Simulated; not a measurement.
# BiN (built on the sites of a database entry of SbAs), mode at Γ of 228.9i cm⁻¹, pattern of space group no. 160: energy from the parent against largest atomic shift, fitted and tested on a withheld row

System: BiN (built on the sites of a database entry of SbAs), mode at Γ of 228.9i cm⁻¹, pattern of space group no. 160, 1 Bi and 1 N in the cell. Cell as run: a = 3.664, b = 3.664, c = 3.664 Å, angles 60.0, 60.0, 60.0°, 2 atoms. From the study “What BiN (built on the sites of a database entry of SbAs) distorts into”.

Method: DFT RPBE, scalar-relativistic, plane waves, PAW. Settings shared by all rows: cutoff 420 eV, 12×12×12 k-mesh. Each path keeps the symmetry of its pattern, so a lower phase may lie along a pattern not tried. Spin-orbit coupling is left out, which can matter for the heavy elements here. A phonon run warned that its eigensolver left some bands unconverged in a pass.

The table, with one value held back:

```tsv
largest atomic shift (Å)	energy from the parent (meV/atom)
0	0.00
0.04	-1.13
0.08	-4.36
0.14	-12.21
0.22	-25.22
0.32	-37.58
0.45	?
0.6	22.72
```

What energy from the parent should the row at largest atomic shift = 0.45 Å hold? Fit a suitable law to the other rows.

**Law.** Measured from the parent, where it is zero, the energy is expanded in even powers of the amplitude, as for a mode whose two signs are alike. In symbols, E = c2 u² + c4 u⁴ + c6 u⁶, with energy from the parent in meV/atom.

**Fit.** Least squares on 6 rows gives c2 = -683.78, c4 = 3502.13 and c6 = -3965.11.

```tsv
largest atomic shift (Å)	computed	fit	computed − fit
0.04	-1.13	-1.085	-0.045
0.08	-4.36	-4.234	-0.126
0.14	-12.21	-12.087	-0.123
0.22	-25.22	-25.341	0.121
0.32	-37.58	-37.554	-0.026
0.6	22.72	22.719	0.001
```

The quadratic term is negative, so the parent is unstable along this mode; the fit's minimum lies at u = 0.351 Å, 38.5 meV/atom down.

**Prediction.** At largest atomic shift = 0.45 Å the law predicts -27.782 meV/atom. The computed value is -31.58 meV/atom, 3.798 below the prediction (13.7 % of it). The row lies between fitted rows, so this is an interpolation. The miss is 42 times the rms residual of the fit, 0.090.

So the prediction fails: the law follows the fitted rows but not this one.

Wall times in the study that this comes from, which may hold more runs than are used here (RPBE, BiN, 2 atoms, cutoff 420 eV), all on 4 threads of Arm Neoverse V2, shared host:

| run | k-mesh | q-mesh | runs | wall time |
| --- | --- | --- | --- | --- |
| SCF | 6×6×6 | – | 1 | 0.47 s |
| cell relaxation | 6×6×6 | – | 1 | 2.5 s |
| cell relaxation | 9×9×9 | – | 1 | 3 s |
| cell relaxation | 10×10×10 | – | 2 | 2.1 to 3.3 s each |
| cell relaxation | 12×12×12 | – | 3 | 6 to 57 s each |
| DFPT phonons | 12×12×12 | – | 1 | 24 s |
| DFPT phonons | 12×12×12 | 4×4×4 | 1 | 12 min |
| SCF | 12×12×12 | – | 16 | 1.3 to 8.2 s each |
| DFPT phonons and Raman tensors | 10×10×10 | – | 1 | 6.5 min |

[Logs are printed without paths, hosts, clocks, repeated set-up lines and the standing remarks that a program may print on its own settings, such as how far it seeks lower states.]

[Hosts, paths, dates, database ids (printed as entryN), source tags and the programs' standing remarks are cut or masked in the printed files.]
